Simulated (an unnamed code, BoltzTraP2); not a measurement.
# Strain and the band edges of NaCuH2 (invented, alpha-NaFeO2 type)

What does a small strain do to the gap and valleys of NaCuH2 (invented, alpha-NaFeO2 type)? The cell was relaxed beforehand at this level; its volume lies 18.6 % under that of the starting entry.

Calculated with the unnamed code; DFT PBE, scalar-relativistic, plane waves, PAW.

**1. Set-up**

Symmetry: R-3m, No. 166, trigonal system. The conventional cell has a = 2.996 Å, b = 2.996 Å, c = 15.190 Å, α = 90.00°, β = 90.00°, γ = 120.00°. Na has 6 H at 2.36 Å nearest. Nearest to Cu lie 6 H at 1.97 Å. H has 3 Cu at 1.97 Å and 3 Na at 2.36 Å nearest. Farther neighbours are not listed.

**2. Tighter thresholds**

The runs that follow take small differences, which need a base closer to rest than an ordinary relaxation gives.

Contents of input.yaml:

```yaml
crystal:
  lattice:
    - [1.4980296736, 0.8648878353, 5.0633548317]
    - [-1.4980296736, 0.8648878353, 5.0633548317]
    - [0.0, -1.7297756706, 5.0633548317]
  atoms:
    - { symbol: Na, position: [1.0, 0.0, 0.0] }
    - { symbol: Cu, position: [0.5, 0.5, 0.5] }
    - { symbol: H, position: [0.2280738429, 0.2280738429, 0.2280738429] }
    - { symbol: H, position: [0.7719261571, 0.7719261571, 0.7719261571] }
kpoints:
  mp_grid: { grid: [12, 12, 12] }
hamiltonian:
  xc: pbe
scf:
  occupations: { method: fixed }
output:
  forces: true
  stress: true
  eigenvalues: true
relax:
  adjacent_minimum: "off"
  f_tol: 0.001
  max_steps: 60
  cell: { stress_tol: 0.01 }
```

Command:

```bash
> dft run input.yaml --threads 2 --pin off --max-ram 5120MiB --backend cpu --events-out ev --progress --plain --runs-dir out
```

Numbers of over 12 decimals in the logs are rounded to 6 here.

The program printed:

```text
[...]
cell:  # Å, volume = 39.3697 Å³
    - [1.497978, 0.864858, 5.064781]
    - [-1.497978, 0.864858, 5.064781]
    - [0, -1.729716, 5.064781]
  atoms:
    - { symbol: Na, position: [1.0, 5.551115123125783e-17, 5.551115123125783e-17] }
    - { symbol: Cu, position: [0.5, 0.5, 0.5] }
    - { symbol: H, position: [0.228002, 0.228002, 0.228002] }
    - { symbol: H, position: [0.771998, 0.771998, 0.771998] }
[key lines of the parts left out:]
SCF converged after 5 iterations
Free energy (F): -8142.741527 eV
Fermi energy:    7.853504 eV
P = ⅓ Tr σ = -0.0035 GPa (-0.035 kbar)
```

The job ended after 12 s (2 threads of Arm Neoverse V2, shared host; peak memory 0.42 GiB).

Little changed from the start: no atom moved by 0.005 Å and no cell edge by 0.1 %.

Numbers from this step:

```yaml
free_energy: -8142.7415 eV
pressure: -0.003549 GPa
energy_per_atom: -2035.6854 eV
volume_per_atom: 9.842 Å³
vbm_k: 0, 0.25, -0.25
cbm_k: 0, 0, 0
gap_on_the_ground_state_mesh: 1.243 eV
direct_gap_on_the_ground_state_mesh: 1.624 eV
```

**3. Curvature at the band edges**

The curvature is taken from levels at small steps around each extremum, in 13 directions and at two step lengths.

Contents of input.yaml:

```yaml
crystal:
  lattice:
    - [1.4979782077, 0.8648581214, 5.0647812235]
    - [-1.4979782077, 0.8648581214, 5.0647812235]
    - [0.0, -1.7297162429, 5.0647812235]
  atoms:
    - { symbol: Na, position: [1.0, 0.0, 0.0] }
    - { symbol: Cu, position: [0.5, 0.5, 0.5] }
    - { symbol: H, position: [0.2280021787, 0.2280021787, 0.2280021787] }
    - { symbol: H, position: [0.7719978213, 0.7719978213, 0.7719978213] }
kpoints:
  mp_grid: { grid: [12, 12, 12] }
hamiltonian:
  xc: pbe
scf:
  occupations: { method: gaussian, width: 0.01 }
  n_extra_bands: 10
output:
  eigenvalues: true
  eigenstates:
    kpoints:
      - [0.149579504, -0.399203991, -0.399203991]
      - [0.151486789, -0.401111276, -0.399203991]
      - [0.150680675, -0.39810282, -0.401406334]
      - [0.156028184, -0.392755311, -0.392755311]
      - [0.151706804, -0.399773999, -0.400761283]
      - [0.150149512, -0.401331291, -0.397646699]
      - [0.155488063, -0.39599274, -0.394644086]
      - [0.146368253, -0.40511255, -0.403763896]
      [... 204 more points cut here ...]
checkpoint:
  read: start.run
  write: ck
  compress: false
  write_wavefunctions: false
  write_every: 100000
```

The program printed:

```text
Warning: checkpoint.read: basis.xc_grid differs: saved 2, current 1 (points along each axis for each point of the dense box; where the key is left out runs that use forces, runs that use the stress, dielectric runs by a finite field, finite-displacement phonons, runs of phonons.displacement_patterns under a GGA or a meta-GGA, phonons by method: dfpt, dielectric runs by the response, runs on support functions, runs on [...]
[...]
--- Band table (eV; the first three rows and the last of 189) ---
  k-point 0: bands = [... 11 lower, 5.3268, 5.3268, 5.6554, 5.6554, 9.0967, 17.2611, 18.9182, 22.6259, ... 6 higher]
  k-point 1: bands = [... 11 lower, 5.3299, 5.3683, 5.6468, 5.7482, 9.2297, 16.7196, 18.1320, 21.3411, ... 6 higher]
  k-point 2: bands = [... 11 lower, 5.2806, 5.4810, 5.6267, 6.0653, 9.6432, 15.0942, 16.5643, 19.9293, ... 6 higher]
  k-point 188: bands = [... 11 lower, 5.3281, 5.3281, 5.6588, 5.6588, 11.8223, 15.2105, 18.5368, 19.3562, ... 6 higher]
[key lines of the parts left out:]
SCF converged after 6 iterations
Free energy (F): -8142.741527 eV
Fermi energy:    8.475156 eV
```

Elapsed: 6 s, on 2 threads; peak memory 0.41 GiB; 12 s of CPU time.

Numbers from this step:

* gap: 1.197 eV
* least direct gap at the extrema: 1.655 eV

Principal masses from central differences at 0.008 and 0.03 1/Å; none where several bands meet, where no mass tensor could be fitted or where the gap at the point is too small for a parabola. Band extrema:

```
      band            point        k1       k2       k3  valleys in the zone  degeneracy  E - E_VBM (eV)  direct gap there (eV)  m1 (m_e)  m2 (m_e)  m3 (m_e)  DOS mass of one valley (m_e)  conductivity mass (m_e)  non-parabolicity (1/eV)
conduction   (0.15,0.6,0.6)    0.1496  -0.3992  -0.3992                    6           1           1.212                  1.655      0.17     0.821      1.46                         0.588                    0.385                        -
conduction                Γ         0        0        0                    1           1           1.237                  3.441     0.283      1.34      1.34                         0.799                    0.598                        -
conduction  (0,-0.65,-0.35)         0   0.3494  -0.3494                    6           1           1.197                  1.682     0.256     0.384      8.09                         0.926                    0.452                        -
   valence       Γ-S_0 0.75  -9.00e-4   0.2557  -0.2567                    6           1               0                  2.475     0.401     0.583      4.17                         0.992                    0.675                        -
```

The refined gap is 1.197 eV, 46 meV under the value on the ground-state mesh, which misses an extremum.

**4. Strained cell: uniform, +0.5 %**

Uniform scaling of the cell gives the volume potentials and the stiffness against it.

The cell differs from the one that the last finished run ended in (a 5.352 → 5.379 Å, b 5.352 → 5.379 Å, c 5.352 → 5.379 Å).

Contents of input.yaml:

```yaml
crystal:
  lattice:
    - [1.5054680987, 0.869182412, 5.0901051296]
    - [-1.5054680987, 0.869182412, 5.0901051296]
    - [0.0, -1.7383648241, 5.0901051296]
  atoms:
    - { symbol: Na, position: [1.0, 0.0, 0.0] }
    - { symbol: Cu, position: [0.5, 0.5, 0.5] }
    - { symbol: H, position: [0.2280021787, 0.2280021787, 0.2280021787] }
    - { symbol: H, position: [0.7719978213, 0.7719978213, 0.7719978213] }
kpoints:
  mp_grid: { grid: [9, 9, 9] }
hamiltonian:
  xc: pbe
scf:
  occupations: { method: gaussian, width: 0.01 }
  n_extra_bands: 7
output:
  forces: true
  stress: true
  eigenvalues: true
  eigenstates:
    kpoints:
      - [-0.149579504, 0.399203991, 0.399203991]
      - [0.399203991, -0.149579504, 0.399203991]
      - [0.399203991, 0.399203991, -0.149579504]
      - [0.0, 0.0, 0.0]
      - [0.0, -0.349395337, 0.349395337]
      - [-0.349395337, 0.0, 0.349395337]
      - [-0.349395337, 0.349395337, 0.0]
      - [0.000875649, -0.255722016, 0.256674629]
      - [0.000875649, 0.256674629, -0.255722016]
      - [-0.255722016, 0.000875649, 0.256674629]
      - [0.256674629, 0.000875649, -0.255722016]
      - [-0.255722016, 0.256674629, 0.000875649]
      - [0.256674629, -0.255722016, 0.000875649]
  write_potential: true
  volumetric_format: npy
relax:
  adjacent_minimum: "off"
  f_tol: 0.002
  max_steps: 30
```

The program printed:

```text
[...]
--- Relaxed structure (3 steps of the walk, 3 accepted, 0 SCFs on fresh bases) ---
  F+E_penalty+E_count = -8142.73993606 eV   max|allowed force component| = 1.434e-5 eV/Å
  atoms:
    - { symbol: Na, position: [1.0, 5.551115123125783e-17, 0.0] }
    - { symbol: Cu, position: [0.500000, 0.500000, 0.500000] }
    - { symbol: H, position: [0.227752, 0.227752, 0.227752] }
    - { symbol: H, position: [0.772248, 0.772248, 0.772248] }
[key lines of the parts left out:]
SCF converged after 6 iterations
Free energy (F): -8142.739936 eV
Fermi energy:    8.241384 eV
P = ⅓ Tr σ = -0.8147 GPa (-8.147 kbar)
```

Wall time 5.5 s (2 threads); peak memory 0.37 GiB.

Hardly anything moved in the relaxation; the energy changed by under 0.2 meV an atom.

From the run's Fermi level; bands 1 to 15 are filled. Levels at the listed points:

```
     k1       k2       k3  band 13 (eV)  band 14 (eV)  band 15 (eV)  band 16 (eV)  band 17 (eV)  band 18 (eV)
-0.1496   0.3992   0.3992        -2.876        -2.375       -0.9984        0.6468         2.171          7.75
 0.3992  -0.1496   0.3992        -2.876        -2.375       -0.9984        0.6468         2.171          7.75
 0.3992   0.3992  -0.1496        -2.876        -2.375       -0.9984        0.6468         2.171          7.75
      0        0        0        -3.052        -2.733        -2.733        0.6575         8.741         10.38
      0  -0.3494   0.3494        -2.994        -1.435         -1.04        0.6192         2.547         3.915
-0.3494        0   0.3494        -2.994        -1.435         -1.04        0.6192         2.547         3.915
-0.3494   0.3494        0        -2.994        -1.435         -1.04        0.6192         2.547         3.915
9.00e-4  -0.2557   0.2567        -3.066        -2.136       -0.5581         1.885         2.938         3.951
9.00e-4   0.2567  -0.2557        -3.066        -2.136       -0.5581         1.885         2.938         3.951
-0.2557  9.00e-4   0.2567        -3.066        -2.136       -0.5581         1.885         2.938         3.951
 0.2567  9.00e-4  -0.2557        -3.066        -2.136       -0.5581         1.885         2.938         3.951
-0.2557   0.2567  9.00e-4        -3.066        -2.136       -0.5581         1.885         2.938         3.951
 0.2567  -0.2557  9.00e-4        -3.066        -2.136       -0.5581         1.885         2.938         3.951
```

The pressure is -0.81 GPa.

**5. Strained cell: uniform, -0.5 %**

The opposite sign, so that central differences cancel the even orders.

The cell differs from the one that the last finished run ended in (a 5.379 → 5.325 Å, b 5.379 → 5.325 Å, c 5.379 → 5.325 Å).

Changes to input.yaml since step 4:

```diff
@@ -2,5 +2,5 @@
   lattice:
-    - [1.5054680987, 0.869182412, 5.0901051296]
-    - [-1.5054680987, 0.869182412, 5.0901051296]
-    - [0.0, -1.7383648241, 5.0901051296]
+    - [1.4904883166, 0.8605338308, 5.0394573174]
+    - [-1.4904883166, 0.8605338308, 5.0394573174]
+    - [0.0, -1.7210676617, 5.0394573174]
   atoms:
```

The program printed:

```text
[...]
Crystal: 4 atoms, lattice volume = 38.782 Å³
Basis set: ecut = 420 eV, 737 PW (Γ), FFT grids on a1−a2, a2, −a2+a3, exchange–correlation on 40×72×40 points (8 copies of the dense FFT grid, shifted against one another)
Bands: 22, of which v1, the nominal top of the filled ones, is band 15 counted from 1 (14 counted from 0)
Symmetry: 12 space group operations
[...]
--- Relaxed structure (3 steps of the walk, 3 accepted, 0 SCFs on fresh bases) ---
  F+E_penalty+E_count = -8142.73990903 eV   max|allowed force component| = 9.040e-6 eV/Å
  atoms:
    - { symbol: Na, position: [1.0, -5.551115123125783e-17, 0.0] }
    - { symbol: Cu, position: [0.500000, 0.500000, 0.500000] }
    - { symbol: H, position: [0.228248, 0.228248, 0.228248] }
    - { symbol: H, position: [0.771752, 0.771752, 0.771752] }
[key lines of the parts left out:]
SCF converged after 6 iterations
Free energy (F): -8142.739909 eV
Fermi energy:    8.611301 eV
P = ⅓ Tr σ = 0.8617 GPa (8.617 kbar)
```

Run time: 5.3 s. Hardware: 2 threads; peak memory 0.36 GiB.

Hardly anything moved in the relaxation; the energy changed by under 0.2 meV an atom.

From the run's Fermi level; bands 1 to 15 are filled. Levels at the listed points:

```
     k1       k2       k3  band 13 (eV)  band 14 (eV)  band 15 (eV)  band 16 (eV)  band 17 (eV)  band 18 (eV)
-0.1496   0.3992   0.3992        -2.955        -2.434        -1.018        0.6475         2.181           7.9
 0.3992  -0.1496   0.3992        -2.955        -2.434        -1.018        0.6475         2.181           7.9
 0.3992   0.3992  -0.1496        -2.955        -2.434        -1.018        0.6475         2.181           7.9
      0        0        0        -3.144        -2.805        -2.805         0.687         8.933         10.61
      0  -0.3494   0.3494        -3.078        -1.466         -1.06        0.6455         2.553         3.959
-0.3494        0   0.3494        -3.078        -1.466         -1.06        0.6455         2.553         3.959
-0.3494   0.3494        0        -3.078        -1.466         -1.06        0.6455         2.553         3.959
9.00e-4  -0.2557   0.2567        -3.155        -2.186       -0.5711         1.937         2.946         3.995
9.00e-4   0.2567  -0.2557        -3.155        -2.186       -0.5711         1.937         2.946         3.995
-0.2557  9.00e-4   0.2567        -3.155        -2.186       -0.5711         1.937         2.946         3.995
 0.2567  9.00e-4  -0.2557        -3.155        -2.186       -0.5711         1.937         2.946         3.995
-0.2557   0.2567  9.00e-4        -3.155        -2.186       -0.5711         1.937         2.946         3.995
 0.2567  -0.2557  9.00e-4        -3.155        -2.186       -0.5711         1.937         2.946         3.995
```

The pressure is 0.86 GPa.

**6. Strained cell: along x, +0.5 %**

A stretch along x gives the potentials and stresses for that axis.

Changes to input.yaml since step 5:

```diff
@@ -2,5 +2,5 @@
   lattice:
-    - [1.4904883166, 0.8605338308, 5.0394573174]
-    - [-1.4904883166, 0.8605338308, 5.0394573174]
-    - [0.0, -1.7210676617, 5.0394573174]
+    - [1.5054680987, 0.8648581214, 5.0647812235]
+    - [-1.5054680987, 0.8648581214, 5.0647812235]
+    - [0.0, -1.7297162429, 5.0647812235]
   atoms:
```

The program printed:

```text
[...]
Crystal: 4 atoms, lattice volume = 39.567 Å³
Basis set: ecut = 420 eV, 765 PW (Γ), FFT grids on a1−a2, a2, −a2+a3, exchange–correlation on 48×72×48 points (8 copies of the dense FFT grid, shifted against one another)
Bands: 22, of which v1, the nominal top of the filled ones, is band 15 counted from 1 (14 counted from 0)
Symmetry: 4 space group operations
[...]
--- Relaxed structure (3 steps of the walk, 3 accepted, 0 SCFs on fresh bases) ---
  F+E_penalty+E_count = -8142.74126612 eV   max|allowed force component| = 7.540e-4 eV/Å
  atoms:
    - { symbol: Na, position: [1.0, -5.551115123125783e-17, 0.0] }
    - { symbol: Cu, position: [0.500000, 0.500000, 0.500000] }
    - { symbol: H, position: [0.229106, 0.229106, 0.225427] }
    - { symbol: H, position: [0.770894, 0.770894, 0.774573] }
[key lines of the parts left out:]
SCF converged after 6 iterations
Free energy (F): -8142.741266 eV
Fermi energy:    8.367717 eV
P = ⅓ Tr σ = -0.2704 GPa (-2.704 kbar)
```

Elapsed: 12 s, on 2 threads; peak memory 0.43 GiB; 24 s of CPU time.

The steps of the relaxation:

```
step  energy less that of the first step (eV)  largest force component (eV/Å)
   1                                   0.0000                          0.0097
   2                                  -0.0001                          0.0057
   3                                  -0.0001                          0.0008
```

Forces are held to the 4 operations that the run works with; a distortion that breaks them can't arise in this run.

The relaxed structure:

```
Na Cu H
1.0
     1.50547    0.86486    5.06478
    -1.50547    0.86486    5.06478
     0.00000   -1.72972    5.06478
Na Cu H
1 1 2
Direct
  0.00000 0.00000 0.00000
  0.50000 0.50000 0.50000
  0.22911 0.22911 0.22543
  0.77089 0.77089 0.77457
```

From the run's Fermi level; bands 1 to 15 are filled. Levels at the listed points:

```
     k1       k2       k3  band 13 (eV)  band 14 (eV)  band 15 (eV)  band 16 (eV)  band 17 (eV)  band 18 (eV)
-0.1496   0.3992   0.3992         -2.91        -2.406         -1.03        0.6272         2.164          7.79
 0.3992  -0.1496   0.3992         -2.91        -2.406         -1.03        0.6272         2.164          7.79
 0.3992   0.3992  -0.1496        -2.914        -2.402       -0.9838        0.6511         2.178         7.862
      0        0        0        -3.082        -2.767        -2.767        0.6826         8.777         10.45
      0  -0.3494   0.3494         -3.03        -1.454        -1.063        0.6084         2.533         3.926
-0.3494        0   0.3494         -3.03        -1.454        -1.063        0.6084         2.533         3.926
-0.3494   0.3494        0         -3.03        -1.461        -1.046        0.6105         2.554         3.912
9.00e-4  -0.2557   0.2567        -3.102        -2.162        -0.559         1.867         2.933         3.979
9.00e-4   0.2567  -0.2557        -3.102        -2.162       -0.5588         1.867         2.934         3.979
-0.2557  9.00e-4   0.2567        -3.102        -2.162        -0.559         1.867         2.933         3.979
 0.2567  9.00e-4  -0.2557        -3.102        -2.162       -0.5588         1.867         2.934         3.979
-0.2557   0.2567  9.00e-4        -3.107        -2.163       -0.5935         1.914         2.929         3.955
 0.2567  -0.2557  9.00e-4        -3.107        -2.163       -0.5935         1.914         2.929         3.955
```

[end of part 1 of 2]

[Launcher and loader lines and one remark on files are left out of these logs.]

[Logs are printed without paths, hosts, clocks, repeated set-up lines and the standing remarks that a program may print on its own settings, such as how far it seeks lower states.]

[Hosts, paths, dates, database ids (printed as entryN), source tags and the programs' standing remarks are cut or masked in the printed files.]
